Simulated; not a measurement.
# O on Nb(110): change of the work function, part 3 of 5

How does O on the hollow site change the work function of Nb(110) as the layer fills?

Plane-wave DFT, PBEsol, built-in PAW (the session's first sound run).

So far, work function, upper face (eV): step 2 (the clean slab) 4.56; step 3 (17 atoms, coverage 0.25 ML, cell 2x2) 4.48.

## (4) The covered slab, k-mesh 6×6×1, coverage 0.5 ML

System of this step: Nb8O (O/Nb(110)). The cell holds 18 atoms: 16 Nb and 2 O. Its edges and angles: a = 5.716 Å, b = 5.716 Å, c = 26.486 Å, α = 90.0°, β = 90.0°, γ = 70.5°. Vacuum lies along c.

Another coverage, to see how the dipoles act on each other as their distance changes.

input.yaml

```yaml
crystal:
  lattice:
    - [4.6669047558, -3.3, 0.0]
    - [4.6669047558, 3.3, 0.0]
    - [0.0, 0.0, 26.4856650529]
  atoms:
    - { symbol: Nb, position: [0.0, 0.0, 0.3398064569] }
    - { symbol: Nb, position: [0.25, 0.25, 0.4279089219] }
    - { symbol: Nb, position: [0.0, 0.0, 0.514964919] }
    - { symbol: Nb, position: [0.25, 0.25, 0.5973292692] }
    - { symbol: Nb, position: [0.0, 0.5, 0.3398064569] }
    - { symbol: Nb, position: [0.25, 0.75, 0.4279089219] }
    - { symbol: Nb, position: [0.0, 0.5, 0.514964919] }
    - { symbol: Nb, position: [0.25, 0.75, 0.5973292692] }
    - { symbol: Nb, position: [0.5, 0.0, 0.3398064569] }
    - { symbol: Nb, position: [0.75, 0.25, 0.4279089219] }
    - { symbol: Nb, position: [0.5, 0.0, 0.514964919] }
    - { symbol: Nb, position: [0.75, 0.25, 0.5973292692] }
    - { symbol: Nb, position: [0.5, 0.5, 0.3398064569] }
    - { symbol: Nb, position: [0.75, 0.75, 0.4279089219] }
    - { symbol: Nb, position: [0.5, 0.5, 0.514964919] }
    - { symbol: Nb, position: [0.75, 0.75, 0.5973292692] }
    - { symbol: O, position: [0.42, 0.42, 0.6601935431] }
    - { symbol: O, position: [0.92, 0.92, 0.6601935431] }
kpoints:
  mp_grid: { grid: [6, 6, 1] }
hamiltonian:
  xc: pbesol
scf:
  occupations: { method: fermi_dirac, width: 0.1 }
  convergence: { dr2_threshold: 1.0e-08 }
efield:
  axis: 3
  dipole_correction: true
  ramp_position: 0.97
  ramp_width: 0.06
relax:
  f_tol: 0.02
  max_steps: 60
  constraints: [{ sites: [0, 1, 4, 5, 8, 9, 12, 13] }]
output:
  bader: true
  dos: { projected: true, e_range: [-8, 4] }
  write_potential: true
  write_density: true
  volumetric_format: npy
```

On the command line:

```bash
dft run input.yaml --threads 4 --pin off --max-ram 6144MiB --backend cpu --events-out ev --progress --plain --runs-dir out
```

Numbers of over 12 decimals in the logs are rounded to 6 here.

Log:

```text
[...]
Crystal: 18 atoms, lattice volume = 815.800 Å³
Basis set: ecut = 420 eV, 15977 PW (Γ), exchange–correlation on 80×80×360 points (8 copies of the dense FFT grid, shifted against one another)
Bands: 132, of which v1, the nominal top of the filled ones, is band 110 counted from 1 (109 counted from 0)
Symmetry: 4 space group operations
[...]
k-points: 13 of 36 (time reversal used)
[...]
SCF iter   1: F=—  HF=-73041.346709 eV  |F-HF|=—  |Δ(HF+E_count)|=         —  Δρ=9.97e-3  dr2=9.32e0  ethr=1.77e-3  p=-0.340 e·Å  D=-7.55e-2 V/Å  ΔV_dip=2.00 eV  dr2_dipole=5.62e-1  V_vac-E_F(+/−)=7.01/5.01 eV  ⟨swp⟩=8.9  Hψ=8778  notcnv=0
[...]
SCF iter   9: F=-73041.039223 eV  HF=-73041.039223 eV  |F-HF|=1.70e-8  |Δ(HF+E_count)|=   8.64e-8  Δρ=6.30e-7  dr2=7.52e-9  ethr=4.55e-12  p=-0.386 e·Å  D=-8.57e-2 V/Å  ΔV_dip=2.27 eV  dr2_dipole=9.35e-10  V_vac-E_F(+/−)=6.92/4.65 eV  ⟨swp⟩=11.8  Hψ=13550  notcnv=0
SCF 1 converged in 9 iterations: F = -73041.039223 eV  dr2 = 7.52e-9
[...]
relax step   1: F+E_penalty+E_count = -73041.03922264 eV  Δ(F+E_penalty+E_count) = +0.000e0 eV  max|allowed force component| = 4.863e0 eV/Å  Δτ_max = 0.0000 Å  (9 SCF iters, accepted)
[...]
SCF iter  10: F=-73043.671528 eV  HF=-73043.671528 eV  |F-HF|=1.28e-8  |Δ(HF+E_count)|=   3.78e-8  Δρ=4.74e-7  dr2=2.43e-9  ethr=4.55e-12  p=-0.173 e·Å  D=-3.83e-2 V/Å  ΔV_dip=1.01 eV  dr2_dipole=2.99e-11  V_vac-E_F(+/−)=5.67/4.66 eV  ⟨swp⟩=11.2  Hψ=13570  notcnv=0
SCF 2 converged in 10 iterations: F = -73043.671528 eV  dr2 = 2.43e-9
relax step   2: F+E_penalty+E_count = -73043.67152835 eV  Δ(F+E_penalty+E_count) = -2.632e0 eV  max|allowed force component| = 2.492e0 eV/Å  Δτ_max = 0.1949 Å  (10 SCF iters, accepted)
[...]
SCF iter  10: F=-73044.196574 eV  HF=-73044.196574 eV  |F-HF|=1.36e-8  |Δ(HF+E_count)|=   3.02e-8  Δρ=3.26e-7  dr2=1.75e-9  ethr=4.55e-12  p=-0.013 e·Å  D=-2.86e-3 V/Å  ΔV_dip=0.08 eV  dr2_dipole=2.79e-10  V_vac-E_F(+/−)=4.73/4.65 eV  ⟨swp⟩=11.4  Hψ=13096  notcnv=0
SCF 3 converged in 10 iterations: F = -73044.196574 eV  dr2 = 1.75e-9
relax step   3: F+E_penalty+E_count = -73044.19657409 eV  Δ(F+E_penalty+E_count) = -5.250e-1 eV  max|allowed force component| = 6.165e-1 eV/Å  Δτ_max = 0.1911 Å  (10 SCF iters, accepted)
[...]
relax step   4: F+E_penalty+E_count = -73044.23514309 eV  Δ(F+E_penalty+E_count) = -3.857e-2 eV  max|allowed force component| = 3.401e-1 eV/Å  Δτ_max = 0.1107 Å  (9 SCF iters, accepted)
[...]
relax step   5: F+E_penalty+E_count = -73044.26890740 eV  Δ(F+E_penalty+E_count) = -3.376e-2 eV  max|allowed force component| = 2.919e-1 eV/Å  Δτ_max = 0.0639 Å  (8 SCF iters, accepted)
[...]
relax step   6: F+E_penalty+E_count = -73044.27956710 eV  Δ(F+E_penalty+E_count) = -1.066e-2 eV  max|allowed force component| = 6.032e-2 eV/Å  Δτ_max = 0.0280 Å  (8 SCF iters, accepted)
SCF iter   1: F=—  HF=-73044.283468 eV  |F-HF|=—  |Δ(HF+E_count)|=         —  Δρ=9.01e-4  dr2=7.42e-3  ethr=8.38e-5  p=-0.014 e·Å  D=-3.02e-3 V/Å  ΔV_dip=0.08 eV  dr2_dipole=2.54e-4  V_vac-E_F(+/−)=4.74/4.66 eV  ⟨swp⟩=2.0  Hψ=2957  notcnv=0
[...]
SCF iter   8: F=-73044.280983 eV  HF=-73044.280983 eV  |F-HF|=1.99e-9  |Δ(HF+E_count)|=   3.60e-8  Δρ=1.98e-7  dr2=4.81e-10  ethr=4.55e-12  p=-0.015 e·Å  D=-3.31e-3 V/Å  ΔV_dip=0.09 eV  dr2_dipole=4.47e-11  V_vac-E_F(+/−)=4.74/4.66 eV  ⟨swp⟩=10.5  Hψ=12358  notcnv=0
SCF 7 converged in 8 iterations: F = -73044.280983 eV  dr2 = 4.81e-10
relax step   7: F+E_penalty+E_count = -73044.28098280 eV  Δ(F+E_penalty+E_count) = -1.416e-3 eV  max|allowed force component| = 1.339e-2 eV/Å  Δτ_max = 0.0203 Å  (8 SCF iters, accepted)
[...]
WARN: The output density's exchange-correlation potential varies sharply where the density is thin. Do not read a vacuum level from v_tot or v_xc, or from such a field of the output density. On a cell that repeats whose density bears no net charge and no dipole along the vacuum's axis use v_es (v_loc + v_h of the components); under efield.dipole_correction with no amplitude use v_es + v_field, which holds any externa [...]
SCF converged after 8 iterations
Free energy (F): -73044.280983 eV
[...]
Internal energy: -73043.601343 eV  (E = F + TS)
E sigma→0 (E₀):  -73043.941163 eV
Entropy (-TS):   -0.679640 eV (-37.758 meV/atom)
Fermi energy:    3.561904 eV
Dipole field:    D = -0.003305 V/Å  (p = -0.014901 e·Å, saw-weighted, corrected)
Work function:   Φ+ = 4.7445 eV   Φ− = 4.6569 eV
[...]
--- Forces (eV/Å), atoms counted from 1 ---
  atom   1  Nb    -0.03639139     0.00000000     0.62135161
  atom   2  Nb    -0.05200766    -0.00000000    -0.37315171
  atom   3  Nb    -0.00537660     0.00000000    -0.00174841
  atom   4  Nb     0.01338939     0.00000000    -0.00042777
  atom   5  Nb     0.05724453     0.00000000     0.50325884
  atom   6  Nb     0.03590009     0.00000000    -0.75863268
  atom   7  Nb    -0.00496274     0.00000000    -0.00189050
  atom   8  Nb    -0.01052373     0.00000000     0.00916116
  atom   9  Nb     0.05724453     0.00000000     0.50325884
  atom  10  Nb     0.03590009     0.00000000    -0.75863268
  atom  11  Nb    -0.00496274     0.00000000    -0.00189050
  atom  12  Nb    -0.01052373     0.00000000     0.00916116
  atom  13  Nb    -0.03639139     0.00000000     0.62135161
  atom  14  Nb    -0.05200766    -0.00000000    -0.37315171
  atom  15  Nb    -0.00537660     0.00000000    -0.00174841
  atom  16  Nb     0.01338939     0.00000000    -0.00042777
  atom  17  O      0.00272354     0.00000000     0.00207654
  atom  18  O      0.00272354     0.00000000     0.00207654
  max |Σ_I F_I| component: 9.15e-6 eV/Å
--- Band table (eV; the first three rows and the last of 13) ---
  k-point 0: bands = [... 106 lower, 3.7639, 3.8229, 3.8315, 3.9502, 4.1015, 4.1303, 4.2988, 4.6213, ... 18 higher]
  k-point 1: bands = [... 106 lower, 3.5384, 3.6132, 3.6618, 3.7379, 3.8946, 3.9845, 4.2554, 4.5103, ... 18 higher]
  k-point 2: bands = [... 106 lower, 3.2552, 3.2830, 3.3431, 3.4591, 3.4764, 3.7069, 3.7564, 3.8867, ... 18 higher]
  k-point 12: bands = [... 106 lower, 3.3067, 3.4342, 3.6636, 3.6699, 3.6933, 3.7094, 3.8240, 3.8721, ... 18 higher]
--- Relaxed structure (7 steps of the walk, 7 accepted, 0 SCFs on fresh bases) ---
  F+E_penalty+E_count = -73044.28098280 eV   max|allowed force component| = 1.339e-2 eV/Å
  atoms:
    - { symbol: Nb, position: [0.0, 0.0, 0.3398064569] }
    - { symbol: Nb, position: [0.25, 0.25, 0.4279089219] }
    - { symbol: Nb, position: [-0.000490158, -0.000490158, 0.513199] }
    - { symbol: Nb, position: [0.252379, 0.252379, 0.597042] }
    - { symbol: Nb, position: [0.0, 0.5, 0.3398064569] }
    - { symbol: Nb, position: [0.25, 0.75, 0.4279089219] }
    - { symbol: Nb, position: [-0.0016556, 0.498344, 0.514633] }
    - { symbol: Nb, position: [0.243968, 0.743968, 0.604502] }
    - { symbol: Nb, position: [0.5, 0.0, 0.3398064569] }
    - { symbol: Nb, position: [0.75, 0.25, 0.4279089219] }
    - { symbol: Nb, position: [0.498344, -0.0016556, 0.514633] }
    - { symbol: Nb, position: [0.743968, 0.243968, 0.604502] }
    - { symbol: Nb, position: [0.5, 0.5, 0.3398064569] }
    - { symbol: Nb, position: [0.75, 0.75, 0.4279089219] }
    - { symbol: Nb, position: [0.499510, 0.499510, 0.513199] }
    - { symbol: Nb, position: [0.752379, 0.752379, 0.597042] }
    - { symbol: O, position: [0.430049, 0.430049, 0.644526] }
    - { symbol: O, position: [0.930049, 0.930049, 0.644526] }
--- Bader charges: 18 sites ---
  site symbol  charge [e]  shift [e]
     0     Nb     -0.0728     0.0000
     1     Nb      0.0827     0.0000
     2     Nb      0.0442     0.0000
     3     Nb      0.3176     0.0001
     4     Nb     -0.0862     0.0000
     5     Nb      0.0548     0.0000
     6     Nb      0.0539     0.0000
     7     Nb      0.7781     0.0005
     8     Nb     -0.0862     0.0000
     9     Nb      0.0548     0.0000
    10     Nb      0.0538     0.0000
    11     Nb      0.7781     0.0005
    12     Nb     -0.0728     0.0000
    13     Nb      0.0827     0.0000
    14     Nb      0.0442     0.0000
    15     Nb      0.3176     0.0001
    16      O     -1.1724     0.0006
    17      O     -1.1724     0.0006
  estimated error of the sums over rays = 6.5e-4 e
```

The job ended after 4.6 min (4 threads of Arm Neoverse V2, shared host; peak memory 3 GiB; 18 min of CPU time).

Step by step:

```csv
step,energy less that of the first step (eV),largest force component (eV/Å)
1,0.0000,4.8633
2,-2.6323,2.4916
3,-3.1574,0.6165
4,-3.1959,0.3401
5,-3.2297,0.2919
6,-3.2403,0.0603
7,-3.2418,0.0134
```

Forces are held to the 4 operations that the run works with; a distortion that breaks them can't arise in this run.

The atoms that moved most (Å):

```csv
atom,dx,dy,dz,length
O18,0.094,0.000,-0.415,0.425
O17,0.094,0.000,-0.415,0.425
Nb8,-0.056,0.000,0.190,0.198
Nb12,-0.056,0.000,0.190,0.198
Nb15,-0.005,0.000,-0.047,0.047
Nb3,-0.005,0.000,-0.047,0.047
Nb16,0.022,0.000,-0.008,0.023
Nb4,0.022,0.000,-0.008,0.023
```

The relaxed structure:

```xyz
18
Lattice="4.6669 -3.3000 0.0000 4.6669 3.3000 0.0000 0.0000 0.0000 26.4857" Properties=species:S:1:pos:R:3
Nb    0.0000    0.0000    9.0000
Nb    2.3335    0.0000   11.3335
Nb   -0.0046    0.0000   13.5924
Nb    2.3557    0.0000   15.8131
Nb    2.3335    1.6500    9.0000
Nb    4.6669    1.6500   11.3335
Nb    2.3180    1.6500   13.6304
Nb    4.6106    1.6500   16.0106
Nb    2.3335   -1.6500    9.0000
Nb    4.6669   -1.6500   11.3335
Nb    2.3180   -1.6500   13.6304
Nb    4.6106   -1.6500   16.0106
Nb    4.6669    0.0000    9.0000
Nb    7.0004    0.0000   11.3335
Nb    4.6623    0.0000   13.5924
Nb    7.0226    0.0000   15.8131
O     4.0140    0.0000   17.0707
O     8.6809    0.0000   17.0707
```

Numbers from this step:

```
energy at zero smearing        : -73043.9412 eV
work function, upper face      : 4.744 eV
work function, lower face      : 4.657 eV
dipole along the normal        : -0.01490 e·Å
step between the vacuum levels : 0.08754 eV
```

The density of states has structure finer than the step of the table below, so its rows give means over 0.5 eV, whole bins alone (the curve runs from -8 to 1.89 eV). Peaks (eV: height): -1.59: 36.9, -1.50: 34.4, -1.38: 34.6, -1.02: 38.3, -0.60: 36.7, -0.33: 43.6, 0.03: 28.2.

The density of states by energy, zero at the Fermi level; means over each step:

```csv
energy (eV),density of states (states/eV a cell)
-6.5,0
-6.0,1.82
-5.5,14.6
-5.0,6.00
-4.5,3.83
-4.0,3.50
-3.5,9.84
-3.0,17.3
-2.5,18.8
-2.0,13.8
-1.5,25.1
-1.0,24.1
-0.5,27.1
0.0,21.4
0.5,12.3
1.0,12.0
1.5,14.5
```

Projected DOS per atom over height of the atomic layer and energy from the Fermi level. Layers: Nb4 Nb4 Nb4 Nb4 O2 from below.

Ten even steps from '0' (0.00 states/eV) to '9' (4.56 states/eV), each cell a mean:
```
21120
21110
11110
31120
32220
42230
32330
34420
11210
22210
23210
13210
00000
00001
00001
00015
00029
00001
00000
00000
00000
00000
```
Columns: height of the atomic layer (Å) from 9 to 17.1 (not evenly spaced); rows upwards: energy from the Fermi level (eV) from -7.96 to 1.84.

The relaxation took 7 steps and lowered the energy by 3.2 eV; the largest force on the free atoms ends at 0.013 eV/Å.

The covered face has 4.74 eV, +0.19 eV against the clean one; the bare back face has moved by +0.02 eV, a measure of how thin the slab is.

## (5) Adsorbate added, k-mesh 11×11×1, coverage 1 ML

System of this step: Nb4O (O/Nb(110)). The cell holds 5 atoms: 4 Nb and 1 O. Its edges and angles: a = 2.858 Å, b = 2.858 Å, c = 26.486 Å, α = 90.0°, β = 90.0°, γ = 70.5°. Vacuum lies along c.

Another coverage, to see how the dipoles act on each other as their distance changes.

input.yaml, the sections that differ from step 4:

```yaml
crystal:
  lattice:
    - [2.3334523779, -1.65, 0.0]
    - [2.3334523779, 1.65, 0.0]
    - [0.0, 0.0, 26.4856650529]
  atoms:
    - { symbol: Nb, position: [0.0, 0.0, 0.3398064569] }
    - { symbol: Nb, position: [0.5, 0.5, 0.4279089219] }
    - { symbol: Nb, position: [0.0, 0.0, 0.514964919] }
    - { symbol: Nb, position: [0.5, 0.5, 0.5973292692] }
    - { symbol: O, position: [0.84, 0.84, 0.6601935431] }
kpoints:
  mp_grid: { grid: [11, 11, 1] }
relax:
  f_tol: 0.02
  max_steps: 60
  constraints: [{ sites: [0, 1] }]
output:
  bader: true
  write_potential: true
  write_density: true
  volumetric_format: npy
# hamiltonian, scf, efield: as in step 4
```

Log:

```text
[...]
Crystal: 5 atoms, lattice volume = 203.950 Å³
Basis set: ecut = 420 eV, 4011 PW (Γ), exchange–correlation on 40×40×360 points (8 copies of the dense FFT grid, shifted against one another)
Bands: 35, of which v1, the nominal top of the filled ones, is band 29 counted from 1 (28 counted from 0)
Symmetry: 2 space group operations
[...]
- { symbol: Nb, position: [0.488322, 0.488322, 0.604206] }
    - { symbol: O, position: [0.877669, 0.877669, 0.643160] }
--- Bader charges: 5 sites ---
  site symbol  charge [e]  shift [e]
     0     Nb     -0.0758     0.0000
     1     Nb      0.0636     0.0000
     2     Nb      0.0371     0.0000
     3     Nb      1.0894     0.0009
     4      O     -1.1144     0.0009
  estimated error of the sums over rays = 4.1e-4 e
[key lines of the parts left out:]
SCF converged after 7 iterations
Free energy (F): -18542.279868 eV
Fermi energy:    3.456818 eV
Dipole field:    D = -0.036468 V/Å  (p = -0.041103 e·Å, saw-weighted, corrected)
Work function:   Φ+ = 5.6512 eV   Φ− = 4.6853 eV
```

Run time: 40 s. Hardware: 4 threads; peak memory 0.64 GiB.

Step by step:

```csv
step,energy less that of the first step (eV),largest force component (eV/Å)
1,0.0000,6.2225
2,-1.7574,3.0752
3,-2.1360,1.0735
4,-2.1830,0.5943
5,-2.2149,0.4104
6,-2.2307,0.0972
7,-2.2314,0.0146
```

The run keeps the 2 symmetry operations that it works with, so distortions that break them were not tested.

The atoms that moved most (Å):

```csv
atom,dx,dy,dz,length
O5,0.176,0.000,-0.451,0.484
Nb4,-0.055,0.000,0.182,0.190
Nb3,-0.041,0.000,-0.037,0.055
```

Final coordinates:

```xyz
5
Lattice="2.3335 -1.6500 0.0000 2.3335 1.6500 0.0000 0.0000 0.0000 26.4857" Properties=species:S:1:pos:R:3
Nb    0.0000    0.0000    9.0000
Nb    2.3335    0.0000   11.3335
Nb   -0.0406    0.0000   13.6023
Nb    2.2790    0.0000   16.0028
O     4.0960    0.0000   17.0345
```

The relaxation took 7 steps and lowered the energy by 2.2 eV; the largest force on the free atoms ends at 0.015 eV/Å.

The covered face has 5.65 eV, +1.09 eV against the clean one; the bare back face has moved by +0.05 eV, a measure of how thin the slab is.

## (6) Work function against coverage

This step: plane-wave DFT, PBEsol, built-in PAW; work function against coverage.

The runs are now put side by side.

Numbers from this step:

```yaml
work_function_of_the_clean_face: 4.559 eV
largest_change_of_the_work_function: 1.092 eV
```

Work function of the covered face against coverage:

```csv
coverage (adsorbates/nm²),work function of the covered face (eV)
0.00,4.56
3.25,4.48
6.49,4.74
12.99,5.65
```

The dipole per adsorbate comes from the change of the cell's dipole. Coverage, by row:

```csv
coverage (1/nm²),coverage (ML),work function (eV),change (eV),"dipole per adsorbate, positive end outwards (debye)",mean height of the added atoms over the highest substrate atom (Å)
3.247,0.25,4.484,-0.07478,0.06,1.117
6.493,0.5,4.744,0.1857,-0.067,1.06
12.99,1,5.651,1.092,-0.213,1.032
```

## (7) The 0.25 ML cell at another level of theory, cutoff 420 eV, functional PBE

This step: plane-wave DFT, PBE, built-in PAW.

System of this step: Nb16O (O/Nb(110)). The cell holds 17 atoms: 16 Nb and 1 O. Its edges and angles: a = 5.716 Å, b = 5.716 Å, c = 26.486 Å, α = 90.0°, β = 90.0°, γ = 70.5°. Vacuum lies along c.

The geometry is kept and the functional is PBE.

input.yaml

```yaml
crystal:
  lattice:
    - [4.6669047558, -3.3, 0.0]
    - [4.6669047558, 3.3, 0.0]
    - [0.0, 0.0, 26.4856650529]
  atoms:
    - { symbol: Nb, position: [0.0, 0.0, 0.3398064569] }
    - { symbol: Nb, position: [0.25, 0.25, 0.4279089219] }
    - { symbol: Nb, position: [-0.0004022265, -0.0004022265, 0.514687217] }
    - { symbol: Nb, position: [0.242606322, 0.242606322, 0.6005375981] }
    - { symbol: Nb, position: [0.0, 0.5, 0.3398064569] }
    - { symbol: Nb, position: [0.25, 0.75, 0.4279089219] }
    - { symbol: Nb, position: [-0.0019929108, 0.4988558888, 0.5148557895] }
    - { symbol: Nb, position: [0.2569011113, 0.7368124824, 0.600757793] }
    - { symbol: Nb, position: [0.5, 0.0, 0.3398064569] }
    - { symbol: Nb, position: [0.75, 0.25, 0.4279089219] }
    - { symbol: Nb, position: [0.4988558888, -0.0019929108, 0.5148557895] }
    - { symbol: Nb, position: [0.7368124824, 0.2569011113, 0.600757793] }
    - { symbol: Nb, position: [0.5, 0.5, 0.3398064569] }
    - { symbol: Nb, position: [0.75, 0.75, 0.4279089219] }
    - { symbol: Nb, position: [0.4989453809, 0.4989453809, 0.5143463241] }
    - { symbol: Nb, position: [0.7548535957, 0.7548535957, 0.5935417949] }
    - { symbol: O, position: [0.4297229016, 0.4297229016, 0.6429195642] }
kpoints:
  mp_grid: { grid: [6, 6, 1] }
hamiltonian:
  xc: pbe
scf:
  occupations: { method: fermi_dirac, width: 0.1 }
  convergence: { dr2_threshold: 1.0e-08 }
efield:
  axis: 3
  dipole_correction: true
  ramp_position: 0.97
  ramp_width: 0.06
output:
  write_potential: true
  write_density: true
  volumetric_format: npy
```

Log:

```text
[...]
Crystal: 17 atoms, lattice volume = 815.800 Å³
Basis set: ecut = 420 eV, 15977 PW (Γ)
Bands: 129, of which v1, the nominal top of the filled ones, is band 107 counted from 1 (106 counted from 0)
Symmetry: 2 space group operations
[...]
k-points: 13 of 36 (time reversal used)
[...]
SCF iter   1: F=—  HF=-73398.724246 eV  |F-HF|=—  |Δ(HF+E_count)|=         —  Δρ=8.56e-3  dr2=1.04e1  ethr=1.77e-3  p=0.003 e·Å  D=7.39e-4 V/Å  ΔV_dip=-0.02 eV  dr2_dipole=4.27e-1  V_vac-E_F(+/−)=4.88/4.89 eV  ⟨swp⟩=8.8  Hψ=8258  notcnv=0
[...]
SCF iter  10: F=-73398.396474 eV  HF=-73398.396474 eV  |F-HF|=7.71e-10  |Δ(HF+E_count)|=   4.99e-9  Δρ=2.52e-7  dr2=9.71e-10  ethr=4.67e-12  p=0.026 e·Å  D=5.78e-3 V/Å  ΔV_dip=-0.15 eV  dr2_dipole=6.88e-12  V_vac-E_F(+/−)=4.38/4.54 eV  ⟨swp⟩=9.3  Hψ=4291  notcnv=0
SCF 1 converged in 10 iterations: F = -73398.396474 eV  dr2 = 9.71e-10
[...]
SCF converged after 10 iterations
Free energy (F): -73398.396474 eV
[...]
Internal energy: -73397.725103 eV  (E = F + TS)
E sigma→0 (E₀):  -73398.060789 eV
Entropy (-TS):   -0.671371 eV (-39.492 meV/atom)
Fermi energy:    3.663562 eV
Dipole field:    D = 0.005782 V/Å  (p = 0.026069 e·Å, saw-weighted, corrected)
Work function:   Φ+ = 4.3839 eV   Φ− = 4.5370 eV
[...]
--- Band table (eV; the first three rows and the last of 13) ---
  k-point 0: bands = [... 103 lower, 3.8198, 3.8730, 4.0095, 4.0637, 4.1780, 4.3109, 4.4632, 5.2698, ... 18 higher]
  k-point 1: bands = [... 103 lower, 3.6395, 3.6880, 3.8359, 3.9589, 4.0748, 4.1818, 4.4471, 4.6900, ... 18 higher]
  k-point 2: bands = [... 103 lower, 3.2687, 3.4012, 3.5029, 3.5548, 3.6514, 3.7906, 3.9831, 4.0163, ... 18 higher]
  k-point 12: bands = [... 103 lower, 3.3952, 3.7069, 3.7598, 3.8059, 3.8106, 3.8218, 3.8238, 3.8749, ... 18 higher]
```

It took 50 s on 4 threads; peak memory 2.9 GiB; 3.2 min of CPU time.

The column dr2 measures how far the density is from self-consistency, as an energy; F and HF (Harris–Foulkes) agree once it is small.

Numbers from this step:

```yaml
energy_at_zero_smearing: -73398.0608 eV
work_function_upper_face: 4.384 eV
work_function_lower_face: 4.537 eV
dipole_along_the_normal: 0.02607 e·Å
step_between_the_vacuum_levels: -0.1531 eV
```

The work function comes to 4.38 eV, -0.10 eV from the first level.

(Continued in part 4 of 5.)

[Logs are printed without paths, hosts, clocks, repeated set-up lines and the standing remarks that a program may print on its own settings, such as how far it seeks lower states.]

[Hosts, paths, dates, database ids (printed as entryN), source tags and the programs' standing remarks are cut or masked in the printed files.]

[Maps of the electrostatic potential energy from the program leave out the sawtooth potential of an applied field or a dipole correction, so their vacuum need not be flat; planar profiles and work functions include it.]

[The density of states shown here was stored with 400 of the rows of the run's finer table, so its peaks can read low, often by over a quarter, or be missed, and its means over a window can be off by a tenth or more.]
